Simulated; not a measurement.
# NaBe2TlSb2 (built on the sites of a database entry of NaBeSb): relaxing the cell for a phonon run

Task: relax NaBe2TlSb2 (built on the sites of a database entry of NaBeSb) tightly.

Program: an electronic-structure code. Level of theory: DFT PBEsol, scalar-relativistic, plane waves, PAW. Results are calculated unless marked as measured.

The structure was built from a prototype and need not be the compound's stable phase.

## Step 1: Set-up

The structure is trigonal, space group P-3m1 (No. 164). Conventional cell: a = 4.037 Å, b = 4.037 Å, c = 9.079 Å, α = 90.00°, β = 90.00°, γ = 120.00°. Nearest to Na lie 6 Be at 3.25 Å and 6 Sb at 3.25 Å. Nearest to Tl lie 6 Be at 3.25 Å and 6 Sb at 3.25 Å. Nearest to Be lie 3 Sb at 2.33 Å and 3 Tl at 3.25 Å and 3 Na at 3.25 Å. Nearest to Sb lie 3 Be at 2.33 Å and 3 Tl at 3.25 Å and 3 Na at 3.25 Å. Farther neighbours are not listed.

## Step 2: A coarse first look

First a cheap look: the gap decides the mesh and the occupations, the pressure tells how far the cell has to move.

Input file input.yaml:

```yaml
crystal:
  lattice:
    - [4.03674, 0.0, 0.0]
    - [-2.01837, 3.49592, 0.0]
    - [0.0, 0.0, 9.07876]
  atoms:
    - { symbol: Na, position: [0.0, 0.0, 0.0] }
    - { symbol: Tl, position: [0.0, 0.0, 0.5] }
    - { symbol: Be, position: [0.3333333333, 0.6666666667, 0.75] }
    - { symbol: Be, position: [0.6666666667, 0.3333333333, 0.25] }
    - { symbol: Sb, position: [0.3333333333, 0.6666666667, 0.25] }
    - { symbol: Sb, position: [0.6666666667, 0.3333333333, 0.75] }
kpoints:
  mp_grid: { grid: [6, 6, 2] }
hamiltonian:
  xc: pbesol
scf:
  occupations: { method: gaussian, width: 0.1 }
output:
  forces: true
  stress: true
  eigenvalues: true
```

Command:

```console
dft run input.yaml --threads 8 --pin off --max-ram 14336MiB --backend cpu --events-out ev --progress --plain --runs-dir out
```

Numbers of over 12 decimals in the logs are rounded to 6 here.

Output:

```text
Engine: dft, aarch64-unknown-linux-gnu
Pseudopotentials: kind: paw
Pseudopotential: Na, paw, valence charge 9, recommended cutoff 420 eV (normal), Na.paw
Pseudopotential: Tl, paw, valence charge 13, recommended cutoff 420 eV (normal), Tl.paw
Pseudopotential: Be, paw, valence charge 2, recommended cutoff 420 eV (normal), Be.paw
[...]
k-point 0: bands = [... 24 lower, 7.8812, 7.8812, 7.9426, 7.9426, 11.1212, 11.1212, 11.3059, 12.3474, ... 2 higher]
  k-point 1: bands = [... 24 lower, 7.8559, 7.9686, 7.9686, 8.9329, 10.9246, 11.1577, 11.1577, 12.0289, ... 2 higher]
  k-point 2: bands = [... 24 lower, 6.3422, 7.1294, 7.4273, 7.5853, 10.3227, 11.3712, 11.7356, 12.1305, ... 2 higher]
  k-point 13: bands = [... 24 lower, 3.7865, 6.2503, 6.8970, 6.8970, 8.5995, 8.5995, 10.8145, 13.7650, ... 2 higher]
[key lines of the parts left out:]
SCF converged after 9 iterations
Free energy (F): -25768.095951 eV
Fermi energy:    8.608350 eV
P = ⅓ Tr σ = 5.6026 GPa (56.026 kbar)
```

The job ended after 1.3 s (8 threads of Arm Neoverse V2, shared host; peak memory 0.55 GiB).

This step gave:

* pressure: 5.603 GPa
* volume per atom: 21.35 Å³
* gap on the k-mesh: 0 eV

The coarse mesh shows no gap and a pressure of 5.6 GPa.

## Step 3: Bringing the structure to rest, k-mesh 12×12×4, smearing width 0.1 eV

Harmonic phonons are second derivatives at a point where the forces vanish, and they are wanted at zero stress, so atoms and cell are relaxed first.

Edit input.yaml of step 2 so:

```diff
@@ -13,3 +13,3 @@
 kpoints:
-  mp_grid: { grid: [6, 6, 2] }
+  mp_grid: { grid: [12, 12, 4] }
 hamiltonian:
@@ -22 +22,10 @@
   eigenvalues: true
+  write_density: true
+  write_potential: true
+  elf: true
+  volumetric_format: npy
+relax:
+  adjacent_minimum: "off"
+  f_tol: 0.005
+  max_steps: 80
+  cell: { stress_tol: 0.05 }
```

Output:

```text
[...]
Crystal: 6 atoms, lattice volume = 128.121 Å³
Basis set: ecut = 420 eV, 2515 PW (Γ), exchange–correlation on 54×54×128 points (8 copies of the dense FFT grid, shifted against one another)
Bands: 34, of which v1, the nominal top of the filled ones, is band 28 counted from 1 (27 counted from 0)
Symmetry: 12 space group operations
[...]
k-points: 69 of 576
[...]
SCF iter   1: F=—  HF=-25768.114603 eV  |F-HF|=—  |Δ(HF+E_count)|=         —  Δρ=3.67e-3  dr2=3.29e-2  ethr=1.77e-3  ⟨swp⟩=8.1  Hψ=11111  notcnv=0
[...]
SCF iter   9: F=-25768.100996 eV  HF=-25768.100996 eV  |F-HF|=6.42e-9  |Δ(HF+E_count)|=   2.31e-8  Δρ=2.06e-6  dr2=1.40e-8  ethr=1.79e-10  ⟨swp⟩=12.8  Hψ=15661  notcnv=0
SCF 1 converged in 9 iterations: F = -25768.100996 eV  dr2 = 1.40e-8
[...]
relax step   1: F+E_penalty+E_count = -25768.10099630 eV  Δ(F+E_penalty+E_count) = +0.000e0 eV  max|allowed force component| = 4.854e-1 eV/Å  Δτ_max = 0.0000 Å  P = +5.904 GPa  Ω = 128.121 Å³  (9 SCF iters, dr2 threshold 1.00e-7 eV, accepted)
Crystal: 6 atoms, lattice volume = 142.611 Å³
Basis set: ecut = 420 eV, 2761 PW (Γ), exchange–correlation on 54×54×128 points (8 copies of the dense FFT grid, shifted against one another)
[...]
iter 1 solved again at ethr=2.58e-4 eV; its pass at ethr=3.10e-3 eV (dr2=1.45e-1 eV) is discarded
[...]
SCF iter   7: F=-25768.409085 eV  HF=-25768.409085 eV  |F-HF|=1.60e-8  |Δ(HF+E_count)|=   3.15e-7  Δρ=5.72e-6  dr2=3.46e-8  ethr=1.07e-9  ⟨swp⟩=11.3  Hψ=17628  notcnv=0
SCF 2 converged in 7 iterations: F = -25768.409085 eV  dr2 = 3.46e-8
relax step   2: F+E_penalty+E_count = -25768.40908473 eV  Δ(F+E_penalty+E_count) = -3.081e-1 eV  max|allowed force component| = 1.310e-1 eV/Å  Δτ_max = 0.1516 Å  P = -0.008 GPa  Ω = 142.611 Å³  energy of the carried Pulay correction = -2.533e-3 eV  (7 SCF iters, dr2 threshold 6.00e-7 eV, accepted)
Crystal: 6 atoms, lattice volume = 144.503 Å³
Basis set: ecut = 420 eV, 2805 PW (Γ), exchange–correlation on 54×54×128 points (8 copies of the dense FFT grid, shifted against one another)
[...]
SCF iter   5: F=-25768.431602 eV  HF=-25768.431602 eV  |F-HF|=7.69e-8  |Δ(HF+E_count)|=   3.05e-8  Δρ=5.21e-6  dr2=1.47e-7  ethr=1.07e-9  ⟨swp⟩=9.0  Hψ=15176  notcnv=0
SCF 3 converged in 5 iterations: F = -25768.431602 eV  dr2 = 1.47e-7
relax step   3: F+E_penalty+E_count = -25768.43160159 eV  Δ(F+E_penalty+E_count) = -2.252e-2 eV  max|allowed force component| = 1.937e-2 eV/Å  Δτ_max = 0.0363 Å  P = -0.089 GPa  Ω = 144.503 Å³  energy of the carried Pulay correction = -2.844e-3 eV  (5 SCF iters, dr2 threshold 6.00e-7 eV, accepted)
[...]
relax step   4: F+E_penalty+E_count = -25768.43490605 eV  Δ(F+E_penalty+E_count) = -3.304e-3 eV  max|allowed force component| = 5.168e-3 eV/Å  Δτ_max = 0.0095 Å  P = +0.007 GPa  Ω = 145.142 Å³  energy of the carried Pulay correction = -2.948e-3 eV  (5 SCF iters, dr2 threshold 4.20e-7 eV, accepted)
[...]
relax step   5: F+E_penalty+E_count = -25768.43493016 eV  Δ(F+E_penalty+E_count) = -2.411e-5 eV  max|allowed force component| = 6.580e-4 eV/Å  Δτ_max = 0.0025 Å  P = +0.001 GPa  Ω = 145.133 Å³  energy of the carried Pulay correction = -2.947e-3 eV  (5 SCF iters, dr2 threshold 1.67e-9 eV, accepted)
Basis set: ecut = 420 eV, 2805 PW (Γ), exchange–correlation on 60×60×144 points (8 copies of the dense FFT grid, shifted against one another)
[...]
SCF iter   1: F=—  HF=-25768.437748 eV  |F-HF|=—  |Δ(HF+E_count)|=         —  Δρ=2.97e-4  dr2=5.17e-6  ethr=1.66e-6  ⟨swp⟩=3.0  Hψ=15965  notcnv=0
eigensolver tolerance schedule: the retry pair's looser diagonalisation over-reported the residual by 179.15 of it (diagonalisation noise at 0.11 of the residual, at the tolerance the schedule requests for it); recorded, not acted on — ethr = c·dr2/N_el stays at c = 1.0e-1
[...]
SCF iter   2: F=—  HF=-25768.438007 eV  |F-HF|=—  |Δ(HF+E_count)|=   2.59e-4  Δρ=1.50e-4  dr2=1.19e-6  ethr=9.24e-9  ⟨swp⟩=2.1  Hψ=4209  notcnv=0
[...]
SCF iter   7: F=-25768.438102 eV  HF=-25768.438102 eV  |F-HF|=0.00e0  |Δ(HF+E_count)|=  7.28e-12  Δρ=4.47e-8  dr2=7.30e-12  ethr=1.00e-12  ⟨swp⟩=6.0  Hψ=9774  notcnv=0
SCF 6 converged in 7 iterations: F = -25768.438102 eV  dr2 = 7.30e-12
relax step   6: F+E_penalty+E_count = -25768.43810195 eV  Δ(F+E_penalty+E_count) = -3.172e-3 eV  max|allowed force component| = 8.909e-4 eV/Å  Δτ_max = 0.0000 Å  P = +0.012 GPa  Ω = 145.133 Å³  stress off target by 3.93e-2 GPa  SCF on the basis re-selected at this cell (its energy is not comparable with the rows above)  (7 SCF iters)
basis re-selected at this cell: Δ(F+E_penalty+E_count) = -3.172e-3 eV, ΔP = +0.011 GPa vs the last step (what re-selecting the basis moved, of the pressure what is left beyond the Pulay correction that the steps carried, after the strain that the cell walked since its last selection, with what the two solves' SCF thresholds leave and, on support functions, any second-order correction that the steps lacked; it is no measure of the basis error at this ecutwfc). The dense FFT grid was sized anew with the basis: this SCF ran on 30×30×72 points, the steps before it on 27×27×64, so part of this shift can come from that change (see relax.cell in the input reference). [rest of the remark cut]
SCF converged after 7 iterations
Free energy (F): -25768.438102 eV
[...]
Internal energy: -25768.438048 eV  (E = F + TS)
E sigma→0 (E₀):  -25768.438075 eV
Entropy (-TS):   -0.000054 eV (-0.009 meV/atom)
Fermi energy:    6.890391 eV
[...]
--- Forces (eV/Å), atoms counted from 1 ---
  atom   1  Na     0.00000000     0.00000000     0.00000000
  atom   2  Tl     0.00000000     0.00000000     0.00000000
  atom   3  Be     0.00000000    -0.00000000    -0.00064535
  atom   4  Be     0.00000000     0.00000000     0.00064535
  atom   5  Sb     0.00000000    -0.00000000    -0.00089089
  atom   6  Sb     0.00000000     0.00000000     0.00089089
  max |Σ_I F_I| component: 7.40e-17 eV/Å
--- Stress (GPa, compression-positive) ---
       -0.002143      -0.000000       0.000000
       -0.000000      -0.002143       0.000000
        0.000000       0.000000       0.039334
  P = ⅓ Tr σ = 0.0117 GPa (0.117 kbar)
--- Band table (eV; the first three rows and the last of 69) ---
  k-point 0: bands = [... 24 lower, 6.5829, 6.5829, 6.6526, 6.6526, 9.6999, 10.1205, 10.1205, 10.4165, ... 2 higher]
  k-point 1: bands = [... 24 lower, 6.5779, 6.5779, 6.6579, 6.6579, 9.4633, 10.1440, 10.1440, 10.2449, ... 2 higher]
  k-point 2: bands = [... 24 lower, 6.5734, 6.6023, 6.6625, 6.6625, 8.9387, 10.1467, 10.1705, 10.1705, ... 2 higher]
  k-point 68: bands = [... 24 lower, 2.9091, 4.3830, 5.7008, 5.7008, 7.2117, 7.2117, 9.1335, 11.1372, ... 2 higher]
--- Relaxed structure (5 steps of the walk, 5 accepted, 1 SCFs on fresh bases) ---
  F+E_penalty+E_count = -25768.43810195 eV   max|allowed force component| = 8.909e-4 eV/Å   (the final SCF, on the basis selected at the relaxed cell)
  cell:  # Å, volume = 145.1330 Å³
    - [4.129814, 0, 0]
    - [-2.064907, 3.576524, 0]
    - [0, 0, 9.825953]
  atoms:
    - { symbol: Na, position: [0, 0, 0] }
    - { symbol: Tl, position: [0, 0, 0.500000] }
    - { symbol: Be, position: [0.333333, 0.666667, 0.763604] }
    - { symbol: Be, position: [0.666667, 0.333333, 0.236396] }
    - { symbol: Sb, position: [0.333333, 0.666667, 0.237955] }
    - { symbol: Sb, position: [0.666667, 0.333333, 0.762045] }
```

The job ended after 14 s (8 threads; peak memory 0.76 GiB; 1.7 min of CPU time).

Relaxation path:

```
step  energy less that of the first step (eV)  largest force component (eV/Å)  pressure (GPa)  volume (Å³)
   1                                   0.0000                          0.4854            5.90       128.12
   2                                  -0.3081                          0.1310           -0.01       142.61
   3                                  -0.3306                          0.0194           -0.09       144.50
   4                                  -0.3339                          0.0052            0.01       145.14
   5                                  -0.3339                          0.0007            0.00       145.13
  6*                                  -0.3371                          0.0009            0.01       145.13
```

Relaxation steps marked * repeat the geometry before them on a plane-wave basis chosen anew for their cell, so energy and pressure can jump there.

The run keeps the 12 symmetry operations that it works with, so distortions that break them were not tested.

```
conventional cell, symmetrised  before  after   change
                         a (Å)   4.037  4.130   +2.3 %
                         b (Å)   4.037  4.130   +2.3 %
                         c (Å)   9.079  9.826   +8.2 %
              volume (Å³/atom)   21.35  24.19  +13.3 %
```

The atoms that moved most (Å, as changes of fractional coordinates times the final cell):

```
atom     dx     dy      dz  length
 Be4  0.000  0.000  -0.134   0.134
 Be3  0.000  0.000   0.134   0.134
 Sb5  0.000  0.000  -0.118   0.118
 Sb6  0.000  0.000   0.118   0.118
```

This step gave:

```
pressure           : 0.01168 GPa
volume per atom    : 24.19 Å³
gap on the k-mesh  : 0.3428 eV
direct gap on mesh : 1.190 eV
```

Valence density in the ac plane at fractional y = 0.000, with atoms of Na and Tl within 0.2 Å of it. It is the smooth field of the valence electrons, not physical close to the nuclei.

Ten steps, logarithmic in the rise over the least value, from '0' (0 e/Å³) to '9' (18 e/Å³), each cell a mean:
```
97310000000158
43100000000013
00000000000000
00001111110000
00001122211000
00001222211000
00001122211000
00000111110000
11100000000011
43210000001133
66431000001356
87531000002467
77531000002467
55321000001245
22110000000112
00000011100000
00001112110000
00001222211000
00001222211000
00001122111000
00000111100000
11000000000001
75200000000036
98410000000169
```
Columns run along a (4.1 Å), rows up along c (9.8 Å). Atoms in or near the plane, at fractional coordinates: Na at (0.00, 0.00), Tl at (0.00, 0.50).

ELF in the ac plane at fractional y = 0.000, with atoms of Na and Tl within 0.2 Å of it. It is the smooth field of the valence electrons, not physical close to the nuclei.

Ten even steps from '_' (0.02) to '@' (0.76), each cell a mean:
```
++##**..____......____::##**
**==..__..--++++==::____::++
______..==##%%%%%%**--..____
____..==##%%@@@@@@%%**--____
____::==%%@@@@@@@@@@**==..__
____::==%%@@@@@@@@@@**==..__
____..--##@@@@@@@@%%**--____
____..::++##@@@@%%**--..____
----::..::--****++--....::--
++++==--::..::::::..::--==++
::--++==--::____..::==++==::
____--++==::____..--==++::__
__..==++==::____..--==++--__
====++==--........::--==++==
====--::..::--==--::::::--==
::......--++##%%##++::......
____..--**%%@@@@@@%%++::____
____..==##@@@@@@@@%%**--..__
____::==%%@@@@@@@@@@##==..__
____::==##@@@@@@@@%%**--..__
____..--**%%@@@@@@##++::____
::..____--++####**++..____..
####--____..----::..____++##
--**##::____....______--##++
```
Columns run along a (4.1 Å), rows up along c (9.8 Å). Atoms in or near the plane, at fractional coordinates: Na at (0.00, 0.00), Tl at (0.00, 0.50).

Electrostatic potential energy in the ac plane at fractional y = 0.000, with atoms of Na and Tl within 0.2 Å of it. With pseudopotentials it is smooth inside the atoms' cores, unlike the true potential.

Ten even steps from '0' (-40 eV) to '9' (10 eV), each cell a mean:
```
01689999999840
67899999999986
99999999999999
99999999999999
99999988899999
99999888899999
99999988899999
99999999999999
99999999999999
55789999999875
00379999998610
10058999997300
00158999998400
12589999998742
78899999999987
99999999999999
99999999999999
99999888899999
99999888899999
99999998999999
99999999999999
88999999999988
24789999999863
00589999999830
```
Columns run along a (4.1 Å; values clipped at the 3rd and 97th percentile), rows up along c (9.8 Å). Atoms in or near the plane, at fractional coordinates: Na at (0.00, 0.00), Tl at (0.00, 0.50).

In this step the volume went from 21.35 to 24.19 Å³/atom.

## Step 4: Bringing the structure to rest, k-mesh 9×9×4, smearing width 0.02 eV

The relaxation is repeated from its end, on the mesh and smearing that suit the cell and gap now reached.

Input file input.yaml:

```yaml
crystal:
  lattice:
    - [4.129813784, 0.0, 0.0]
    - [-2.064906892, 3.5765236498, 0.0]
    - [0.0, 0.0, 9.8259528078]
  atoms:
    - { symbol: Na, position: [0.0, 0.0, 0.0] }
    - { symbol: Tl, position: [0.0, 0.0, 0.5] }
    - { symbol: Be, position: [0.3333333333, 0.6666666667, 0.7636044815] }
    - { symbol: Be, position: [0.6666666667, 0.3333333333, 0.2363955185] }
    - { symbol: Sb, position: [0.3333333333, 0.6666666667, 0.2379547516] }
    - { symbol: Sb, position: [0.6666666667, 0.3333333333, 0.7620452484] }
kpoints:
  mp_grid: { grid: [9, 9, 4] }
hamiltonian:
  xc: pbesol
scf:
  occupations: { method: gaussian, width: 0.02 }
output:
  forces: true
  stress: true
  eigenvalues: true
relax:
  adjacent_minimum: "off"
  f_tol: 0.005
  max_steps: 80
  cell: { stress_tol: 0.05 }
```

Output:

```text
[...]
Crystal: 6 atoms, lattice volume = 145.133 Å³
Basis set: ecut = 420 eV, 2805 PW (Γ), exchange–correlation on 60×60×144 points (8 copies of the dense FFT grid, shifted against one another)
Bands: 34, of which v1, the nominal top of the filled ones, is band 28 counted from 1 (27 counted from 0)
[... 1 set-up line as in the run before ...]
[...]
k-points: 43 of 324
[...]
cell:  # Å, volume = 145.1330 Å³
    - [4.129814, 0.0, 0.0]
    - [-2.064907, 3.576524, 0.0]
    - [0.0, 0.0, 9.8259528078]
  atoms:
    - { symbol: Na, position: [0.0, 0.0, 0.0] }
    - { symbol: Tl, position: [0.0, 0.0, 0.500000] }
    - { symbol: Be, position: [0.333333, 0.666667, 0.763604] }
    - { symbol: Be, position: [0.666667, 0.333333, 0.236396] }
    - { symbol: Sb, position: [0.333333, 0.666667, 0.237955] }
    - { symbol: Sb, position: [0.666667, 0.333333, 0.762045] }
[key lines of the parts left out:]
SCF converged after 6 iterations
Free energy (F): -25768.437273 eV
Fermi energy:    6.912429 eV
P = ⅓ Tr σ = 0.0131 GPa (0.131 kbar)
```

It took 3.2 s on 8 threads; peak memory 0.69 GiB; 23 s of CPU time.

Little changed from the start: no atom moved by 0.005 Å and no cell edge by 0.1 %.

Numbers from this step:

```yaml
pressure: 0.01305 GPa
gap_on_the_k_mesh: 0.4395 eV
direct_gap_on_mesh: 1.170 eV
```

In this step the volume went from 24.19 to 24.19 Å³/atom.

## Step 5: Relaxing to small forces for the phonons

Phonons need a cell at rest on their own settings, so the relaxation is repeated with tight tolerances on forces and stress, using the mesh and the filling of the phonon run that follows.

Edit input.yaml of step 4 so:

```diff
@@ -17,3 +17,3 @@
 scf:
-  occupations: { method: gaussian, width: 0.02 }
+  occupations: { method: fixed }
 output:
@@ -24,4 +24,4 @@
   adjacent_minimum: "off"
-  f_tol: 0.005
-  max_steps: 80
-  cell: { stress_tol: 0.05 }
+  f_tol: 0.001
+  max_steps: 60
+  cell: { stress_tol: 0.01 }
```

Output:

```text
[...]
Crystal: 6 atoms, lattice volume = 145.133 Å³
Basis set: ecut = 420 eV, 2805 PW (Γ), exchange–correlation on 60×60×144 points (8 copies of the dense FFT grid, shifted against one another)
Bands: 34, of which v1, the nominal top of the filled ones, is band 28 counted from 1 (27 counted from 0)
[... 1 set-up line as in the run before ...]
[...]
k-points: 43 of 324
[...]
- [4.129463, 0, 2.546663774045299e-19]
    - [-2.064731, 3.576220, -1.27333188702265e-19]
    - [6.059207356564398e-19, 0, 9.834974]
  atoms:
    - { symbol: Na, position: [0, 0, 0] }
    - { symbol: Tl, position: [0, 0, 0.500000] }
    - { symbol: Be, position: [0.333333, 0.666667, 0.763543] }
    - { symbol: Be, position: [0.666667, 0.333333, 0.236457] }
    - { symbol: Sb, position: [0.333333, 0.666667, 0.237964] }
    - { symbol: Sb, position: [0.666667, 0.333333, 0.762036] }
[key lines of the parts left out:]
SCF converged after 6 iterations
Free energy (F): -25768.437287 eV
Fermi energy:    6.679507 eV
P = ⅓ Tr σ = 0.0003 GPa (0.003 kbar)
```

It took 5.7 s on 8 threads; peak memory 0.7 GiB.

Little changed from the start: no atom moved by 0.005 Å and no cell edge by 0.1 %.

Numbers from this step:

```yaml
pressure: 3.10e-4 GPa
gap_on_the_k_mesh: 0.4451 eV
volume_per_atom: 24.21 Å³
direct_gap_on_mesh: 1.171 eV
```

The largest force component left is 0.42 meV/Å and the pressure is 0.000 GPa, within the tolerances set. The cell now holds 24.21 Å³/atom.

## Step 6: Results

- space group after relaxation (within 0.01 Å): P-3m1
- lattice constant a: 4.129 Å
- lattice constant b: 4.129 Å
- lattice constant c: 9.835 Å
- volume per atom: 24.2 Å³
- gap on the k-mesh: 0.445 eV

**Reading.** The largest force component left is 0.42 meV/Å and the pressure is 0.000 GPa, within the tolerances set. The cell now holds 24.21 Å³/atom. The relaxation keeps the symmetry of its start, so it says nothing on stability against lower symmetry. Spin-orbit coupling is left out, which can matter for the heavy elements here. The starting cell was built on a prototype and not taken from a measurement, so the phase need not exist.

[Logs are printed without paths, hosts, clocks, repeated set-up lines and the standing remarks that a program may print on its own settings, such as how far it seeks lower states.]

[Hosts, paths, dates, database ids (printed as entryN), source tags and the programs' standing remarks are cut or masked in the printed files.]
